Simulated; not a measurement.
# Generalised stacking fault on (110) of a LiCl-LiBr solid solution (56 atoms): cheaper and dearer calculations compared, part 2 of 3

Aim: see how far forces, energy, pressure and gap of generalised stacking fault on (110) of a LiCl-LiBr solid solution (56 atoms) move when the settings change, and what each change costs. A setting counts as converged where the r.m.s. difference of forces stays under 1 % of the r.m.s. force.

Kohn-Sham DFT, PBE, PAW (set soft_2), plane waves.

The cell: 28 Li, 10 Br and 18 Cl. The cell is under 6 Å thick along one periodic direction. The host structure and its lattice constant were typed by rule, without a check against the phase diagram.

So far. Step 3 (Functional revPBE): Forces differ from the reference by 6.1 meV/Å r.m.s., 2.9 % of their size; the pressure by +1.6 GPa and the gap by +0.20 eV. Step 4 (Support functions high): Forces differ from the reference by 0.041 meV/Å r.m.s., 0.019 % of their size, well within a tolerance of 1 %; the energy by -0.29 meV/atom. It took 3.7 min and 18 cycles; the reference's time can't be set against it, since the two runs asked for unlike analyses.

**5. Γ point alone**

Dropping to Γ tests how far the cell itself samples the zone.

This step: Kohn-Sham DFT, PBE, PAW (set soft_2), plane waves.

The input, input.yaml:

```yaml
crystal:
  lattice:
    - [7.44767, 0.0, 0.0]
    - [0.0, 5.2663, 0.0]
    - [0.93096, 0.0, 26.26686]
  atoms:
    [... the 56 atom lines of step 2 ...]
kpoints:
  mp_grid: { grid: [1, 1, 1] }
hamiltonian:
  xc: pbe
scf:
  occupations: { method: fermi_dirac, width: 0.05 }
output:
  forces: true
  stress: true
  populations: true
  dos:
    method: { smearing: { sigma: 0.08 } }
    de: 0.1
    projected: { site_lists: { Br: [Br], Cl: [Cl], Li: [Li] } }
  eigenvalues: true
```

On the command line:

```console
> dft run input.yaml --threads 4 --pin off --max-ram 8192MiB --backend cpu --events-out ev --progress --plain --runs-dir out
```

Numbers of over 12 decimals in the logs are rounded to 6 here.

The log of the run:

```text
[...]
Crystal: 56 atoms, lattice volume = 1030.230 Å³
Basis set: ecut = 420 eV, 20215 PW (Γ), exchange–correlation on 100×72×360 points (8 copies of the dense FFT grid, shifted against one another)
Bands: 196, of which v1, the nominal top of the filled ones, is band 140 counted from 1 (139 counted from 0)
Symmetry: 1 space group operations
[...]
k-points: 1
[...]
SCF iter   1: F=—  HF=-53090.487826 eV  |F-HF|=—  |Δ(HF+E_count)|=         —  Δρ=2.97e-3  dr2=6.28e-2  ethr=1.77e-3  ⟨swp⟩=10.0  Hψ=1073  notcnv=0  defer=32
[...]
SCF iter   7: F=-53090.500512 eV  HF=-53090.500512 eV  |F-HF|=6.06e-8  |Δ(HF+E_count)|=   6.08e-7  Δρ=1.96e-6  dr2=3.26e-8  ethr=3.57e-11  ⟨swp⟩=19.0  Hψ=1434  notcnv=0
SCF 1 converged in 7 iterations: F = -53090.500512 eV  dr2 = 3.26e-8
[...]
SCF converged after 7 iterations
Free energy (F): -53090.500512 eV
[...]
Internal energy: -53090.500512 eV  (E = F + TS)
E sigma→0 (E₀):  -53090.500512 eV
Fermi energy:    4.791377 eV
[...]
--- Forces (eV/Å), atoms counted from 1 ---
  atom   1  Li     0.33422663    -0.00495094    -0.99847193
  atom   2  Br    -0.37232167    -0.00896187     0.68766050
  atom   3  Li    -0.00530733     0.01038341     0.17941092
  atom   4  Cl     0.03103694    -0.01622817     0.02458322
  atom   5  Li    -0.15576163    -0.00052838    -0.13725925
  atom   6  Cl     0.01600138     0.00975106     0.02113499
  atom   7  Li    -0.12882961    -0.02172003     0.10827350
  atom   8  Cl     0.00794968    -0.02447467    -0.01145580
  atom   9  Li    -0.01905833    -0.00210645     0.01112341
  atom  10  Cl     0.01054215    -0.01309957     0.00223352
  atom  11  Li    -0.02127465    -0.00389840    -0.01417630
  atom  12  Cl     0.01800995     0.02914566    -0.00246506
  atom  13  Li     0.00042966    -0.00214854     0.01231911
  atom  14  Cl    -0.00937168     0.01069045     0.11955623
[...]
atom  55  Li     0.27502318     0.01270482     0.05444378
  atom  56  Br     0.52642895    -0.02283104    -0.88710212
  max |Σ_I F_I| component: 1.57e-5 eV/Å
--- Stress (GPa, compression-positive) ---
        3.271349      -0.002913      -0.426997
       -0.002913      -2.952445       0.000727
       -0.426997       0.000727       0.052375
  P = ⅓ Tr σ = 0.1238 GPa (1.238 kbar)
--- Band table (eV) ---
[...]
--- Löwdin populations: 56 sites ---
  site symbol       q [e]
     0     Li      2.2945
     1     Br      7.5755
     2     Li      2.3080
[...]
55     Br      7.5720
  spilling = 0.006588 (of n_electrons = 280.000000)
```

It took 5.5 s on 4 threads of Arm Neoverse V2, shared host; peak memory 0.94 GiB.

Forces differ from the reference by 26 meV/Å r.m.s., 12 % of their size, far over a tolerance of 1 %; the energy by -25 meV/atom and the pressure by -0.65 GPa. The setting is coarser than the default on purpose.

**6. Accuracy high**

The program's preset is set to high. The cutoff stays at 420 eV, so this doesn't test the plane-wave basis.

input.yaml, the sections that differ from step 5:

```yaml
kpoints:
  mp_grid: { grid: [2, 3, 1] }
output:
  forces: true
  stress: true
  populations: true
  dos:
    method: { smearing: { sigma: 0.1 } }
    de: 0.1
    projected: { site_lists: { Br: [Br], Cl: [Cl], Li: [Li] } }
  eigenvalues: true
accuracy: high
# crystal, hamiltonian, scf: as in step 5
```

The log of the run:

```text
[...]
Crystal: 56 atoms, lattice volume = 1030.230 Å³
Basis set: ecut = 420 eV, 20215 PW (Γ), exchange–correlation on 120×90×400 points (8 copies of the dense FFT grid, shifted against one another)
Bands: 196, of which v1, the nominal top of the filled ones, is band 140 counted from 1 (139 counted from 0)
Symmetry: 1 space group operations
[...]
k-points: 4 of 6 (time reversal used)
[...]
SCF iter   1: F=—  HF=-53089.103249 eV  |F-HF|=—  |Δ(HF+E_count)|=         —  Δρ=3.38e-4  dr2=5.80e-3  ethr=1.77e-3  ⟨swp⟩=12.5  Hψ=4747  notcnv=0  defer=51
[...]
SCF iter   7: F=—  HF=-53089.098553 eV  |F-HF|=—  |Δ(HF+E_count)|=   1.85e-9  Δρ=5.94e-7  dr2=4.04e-9  ethr=2.49e-11  ⟨swp⟩=2.0  Hψ=1005  notcnv=0
SCF iter   8: F=-53089.098553 eV  HF=-53089.098553 eV  |F-HF|=7.28e-12  |Δ(HF+E_count)|=   1.17e-9  Δρ=1.06e-7  dr2=1.48e-10  ethr=1.00e-12  ⟨swp⟩=5.0  Hψ=2689  notcnv=0
SCF 1 converged in 8 iterations: F = -53089.098553 eV  dr2 = 1.48e-10
[...]
SCF converged after 8 iterations
Free energy (F): -53089.098553 eV
[...]
Internal energy: -53089.098553 eV  (E = F + TS)
E sigma→0 (E₀):  -53089.098553 eV
Fermi energy:    4.785290 eV
[...]
Σ components = -53089.098553   (vs F -53089.098553, Δ=0.00e0)
--- Forces (eV/Å), atoms counted from 1 ---
  atom   1  Li     0.30616945    -0.00250447    -0.92959200
  atom   2  Br    -0.42348593    -0.00716167     0.64132829
  atom   3  Li    -0.00927945     0.00755051     0.19549624
  atom   4  Cl     0.08178354    -0.01453683     0.02018700
[...]
atom  56  Br     0.61394146    -0.03166473    -0.94775636
  max |Σ_I F_I| component: 5.37e-6 eV/Å
--- Stress (GPa, compression-positive) ---
        0.752066      -0.003180      -0.478156
       -0.003180       0.536159       0.000787
       -0.478157       0.000787       1.024262
  P = ⅓ Tr σ = 0.7708 GPa (7.708 kbar)
--- Band table (eV) ---
[...]
--- Löwdin populations: 56 sites ---
  site symbol       q [e]
     0     Li      2.3261
     1     Br      7.5552
     2     Li      2.3400
[...]
55     Br      7.5555
  spilling = 0.006212 (of n_electrons = 280.000000)
```

The job ended after 50 s (4 threads; peak memory 3 GiB).

Forces differ from the reference by 0.011 meV/Å r.m.s., 0.0051 % of their size, well within a tolerance of 1 %.

**7. A run with a doubtful setting**

The input is spoilt on purpose; the run shows how that looks.

This step: Kohn-Sham DFT, PBE, PAW (set soft_2), localised support functions (low).

input.yaml, the sections that differ from step 6:

```yaml
scf:
  occupations: { method: tetrahedron }
  eigensolver: { kind: { support_functions: { accuracy: low } } }
  mixing: { beta: 0.2 }
  max_iter: 50
output:
  forces: true
# crystal, kpoints, hamiltonian: as in step 6
# accuracy: removed
```

The log of the run:

```text
Error: scf.eigensolver.kind.support_functions with scf.occupations.method: tetrahedron|tetrahedron_uncorrected — tetrahedra are not implemented on support functions; set another scf.occupations.method, or use scf.eigensolver.kind: auto
```

Run time: 0.02 s. Hardware: 4 threads; peak memory 0.03 GiB.

The run ended with an error.

The program's message: “Error: scf.eigensolver.kind.support_functions with scf.occupations.method: tetrahedron|tetrahedron_uncorrected — tetrahedra are not implemented on support functions; set another scf.occupations.method …”

The fault in the input: tetrahedra on support functions (support_functions.accuracy = "low", scf.mixing.beta = 0.2, scf.occupations.method = "tetrahedron" and scf.occupations.width removed). The fix is to go back to the occupations of the reference.

**8. A repeat**

The input is that of the reference in all keys that bear on the result, so the run is a repeat.

This step: Kohn-Sham DFT, PBE, PAW (set soft_2), plane waves.

input.yaml, the sections that differ from step 7:

```yaml
scf:
  occupations: { method: fermi_dirac, width: 0.05 }
output:
  forces: true
  stress: true
  populations: true
  dos:
    method: { smearing: { sigma: 0.08 } }
    de: 0.1
    projected: { site_lists: { Br: [Br], Cl: [Cl], Li: [Li] } }
  eigenvalues: true
# crystal, kpoints, hamiltonian: as in step 7
```

The log of the run:

```text
[...]
Crystal: 56 atoms, lattice volume = 1030.230 Å³
Basis set: ecut = 420 eV, 20215 PW (Γ), exchange–correlation on 100×72×360 points (8 copies of the dense FFT grid, shifted against one another)
Bands: 196, of which v1, the nominal top of the filled ones, is band 140 counted from 1 (139 counted from 0)
Symmetry: 1 space group operations
[...]
k-points: 4 of 6 (time reversal used)
[...]
SCF iter   1: F=—  HF=-53089.103247 eV  |F-HF|=—  |Δ(HF+E_count)|=         —  Δρ=3.37e-4  dr2=5.79e-3  ethr=1.77e-3  ⟨swp⟩=12.0  Hψ=4767  notcnv=0  defer=56
[...]
SCF iter   5: F=—  HF=-53089.098543 eV  |F-HF|=—  |Δ(HF+E_count)|=   4.69e-4  Δρ=1.00e-5  dr2=9.94e-7  ethr=7.41e-9  ⟨swp⟩=2.0  Hψ=1247  notcnv=0  defer=77
SCF iter   6: F=-53089.098544 eV  HF=-53089.098544 eV  |F-HF|=8.13e-9  |Δ(HF+E_count)|=   1.03e-6  Δρ=2.01e-6  dr2=4.80e-8  ethr=3.57e-11  ⟨swp⟩=17.8  Hψ=5591  notcnv=0
SCF 1 converged in 6 iterations: F = -53089.098544 eV  dr2 = 4.80e-8
[...]
SCF converged after 6 iterations
Free energy (F): -53089.098544 eV
[...]
Internal energy: -53089.098544 eV  (E = F + TS)
E sigma→0 (E₀):  -53089.098544 eV
Fermi energy:    4.785260 eV
[...]
Σ components = -53089.098544   (vs F -53089.098544, Δ=0.00e0)
--- Forces (eV/Å), atoms counted from 1 ---
  atom   1  Li     0.30615146    -0.00247731    -0.92961342
  atom   2  Br    -0.42348205    -0.00717042     0.64132117
  atom   3  Li    -0.00928362     0.00754368     0.19551285
  atom   4  Cl     0.08179448    -0.01454612     0.02020179
[...]
atom  56  Br     0.61393846    -0.03166888    -0.94776364
  max |Σ_I F_I| component: 1.50e-4 eV/Å
--- Stress (GPa, compression-positive) ---
        0.752070      -0.003180      -0.478153
       -0.003180       0.536182       0.000787
       -0.478153       0.000787       1.024253
  P = ⅓ Tr σ = 0.7708 GPa (7.708 kbar)
--- Band table (eV) ---
[...]
--- Löwdin populations: 56 sites ---
  site symbol       q [e]
     0     Li      2.3261
     1     Br      7.5552
     2     Li      2.3400
[...]
55     Br      7.5555
  spilling = 0.006212 (of n_electrons = 280.000000)
```

The job ended after 46 s (4 threads; peak memory 2.9 GiB; 2.4 min of CPU time).

Forces differ from the reference by 0 meV/Å r.m.s., 1.0e-4 % of their size.

**9. What each setting buys**

Each row is set against the plane-wave reference (Kohn-Sham DFT, PBE, PAW (set soft_2), plane waves; r.m.s. force component 0.211 eV/Å). Energies are set beside the reference only for runs with its functional, potentials and electron count. Times are for 4 threads of Arm Neoverse V2, shared host. The reference's time includes the DOS and grids, which some other runs skip.

```
                    run  Δ force, r.m.s. (meV/Å)  share of r.m.s. force (%)  Δ energy (meV/atom)  Δ pressure (GPa)  Δ gap (eV)  cycles     time  host memory (GiB)
              reference                        -                          -                    -                 -           -       6     48 s                3.0
      functional revPBE                     6.07                       2.88                    -              1.57       0.204       7     45 s                2.9
 support functions high                    0.041                     0.0192               -0.294           -0.0025     -3.0e-4      18  3.7 min                3.3
          Γ point alone                     26.1                       12.3                -25.0            -0.647     -0.0035       7    5.5 s               0.94
          accuracy high                    0.011                     0.0051              -2.0e-4                 0           0       8     50 s                3.0
repeat of the reference                        0                     1.0e-4                    0                 0           0       6     46 s                2.9
```

**10. The reference in detail**

The comparisons rest on this run, so its electronic structure is set out here.

Neighbours are counted within 3.06 Å (Li-Cl), 3.02 Å (Li-Br).

Length of the force by element and coordination:

```
element  coordination  atoms  mean length of the force (eV/Å)  spread   least   most
     Br           all     10                            0.349   0.426  0.0237   1.13
     Br             5      3                            0.985   0.156   0.769   1.13
     Br             6      7                           0.0762  0.0302  0.0237  0.120
     Cl           all     18                           0.0908   0.100  0.0274  0.490
     Cl             5      1                            0.490       0   0.490  0.490
     Cl             6     17                           0.0673  0.0274  0.0274  0.132
     Li           all     28                            0.265   0.278  0.0104   1.06
     Li             5      4                            0.830   0.341   0.241   1.06
     Li             6     24                            0.170  0.0936  0.0104  0.278
```

Löwdin charges by element and coordination (they lack the spilled electrons, 0.031 e an atom on average):

```
element  coordination  atoms  mean charge (e)  spread   least    most
     Br           all     10           -0.547   0.006  -0.558  -0.542
     Br             5      3           -0.556  0.0013  -0.558  -0.555
     Br             6      7           -0.543  0.0012  -0.546  -0.542
     Cl           all     18           -0.629  0.0026  -0.638  -0.626
     Cl             5      1           -0.638       0  -0.638  -0.638
     Cl             6     17           -0.628  0.0015  -0.632  -0.626
     Li           all     28            0.662  0.0142   0.628   0.686
     Li             5      4            0.656  0.0116   0.642   0.674
     Li             6     24            0.663  0.0144   0.628   0.686
```

States in the cell by windows of 1 eV, zero at the Fermi level; the larger projections on atomic orbitals stand beside the total:

```
from (eV)  to (eV)  total  Cl p  Br p  Li s
      -14       -7    0.0   0.0   0.0   0.0
       -7       -6    0.1   0.1   0.1   0.0
       -6       -5   46.2  26.7  15.1   3.7
       -5       -4   53.4  36.7  14.1   1.4
       -4       -3   65.3  39.1  25.3   0.2
       -3       -2    3.1   0.7   2.4   0.0
       -2        2    0.0   0.0   0.0   0.0
        2        3    0.4   0.0   0.0   0.2
        3        4   12.4   0.4   0.2   4.4
        4        5   36.2   0.8   0.5  13.2
```

The curve was stored every 0.10 eV, coarse against its broadening of 0.08 eV, so these counts are rough.

Between -26 and -14 eV lie 56 more states.

The stored curve holds about 224 of the 280 electrons; the rest, give or take the few that broadening carries across the Fermi level, lie in deeper levels below its range.

The levels nearest the highest filled one (over half full), pooled over k-points and spins:

```
level less the highest filled one (eV)  occupation
                                -0.201           2
                                -0.190           2
                                -0.159           2
                                -0.108           2
                                -0.101           2
                                     0           2
                                  5.45           0
                                  5.86           0
                                  5.93           0
                                  6.15           0
                                  6.22           0
                                  6.26           0
```

Electrostatic potential energy in the ca plane at fractional y = 0.000, with atoms of Li and Br and Cl within 0.2 Å of it. With pseudopotentials it is smooth inside the atoms' cores, unlike the true potential.

Ten even steps from '0' (-54 eV) to '9' (8 eV), each cell a mean:
```
79999999853589999985337999999743689999985358
57999999976789999997558999999744699999974358
47987689999999999999889999999877899999987679
68861027999998645899999986689999999888999899
99830004999997211599999842258999997435899999
99830004999996201489999730038999994102699999
99972137999998422699999841148999995102699999
99998789999999867899999975579999997435899999
99999999977899999998889999999999999888999999
99999999853589999997558999999866899999997789
79999999853589999986337999999643699999985458
57999999976789999997558999999744699999974358
47987679999999999999889999999877899999987679
68851027999998645899999975589999999888999899
99830004999997211599999720038999996335899999
99830004999996200489999600017999984102799999
99972137999998422699999710017999984102799999
99998789999999867899999863369999997435899999
99999999976799999998889998899998999888999999
99999999853589999996458999999866799999997789
```
Columns run along c (16.0 Å, from fractional 0.00 to 0.61 of the cell; values clipped at the 3rd and 97th percentile), rows up along a (7.4 Å). Atoms in or near the plane, at fractional coordinates: Br at (0.07, 0.74), Li at (0.14, 0.98), Cl at (0.21, 0.72), Li at (0.28, 0.97), Cl at (0.35, 0.70), Li at (0.43, 0.95), Cl at (0.50, 0.69), Li at (0.57, 0.93), Br at (0.07, 0.24), Li at (0.14, 0.48), Cl at (0.21, 0.22), Li at (0.28, 0.46), Br at (0.35, 0.20), Li at (0.42, 0.45) and more.

(Part 2 of 3 ends here.)

[Logs are printed without paths, hosts, clocks, repeated set-up lines and the standing remarks that a program may print on its own settings, such as how far it seeks lower states.]

[Hosts, paths, dates, database ids (printed as entryN), source tags and the programs' standing remarks are cut or masked in the printed files.]
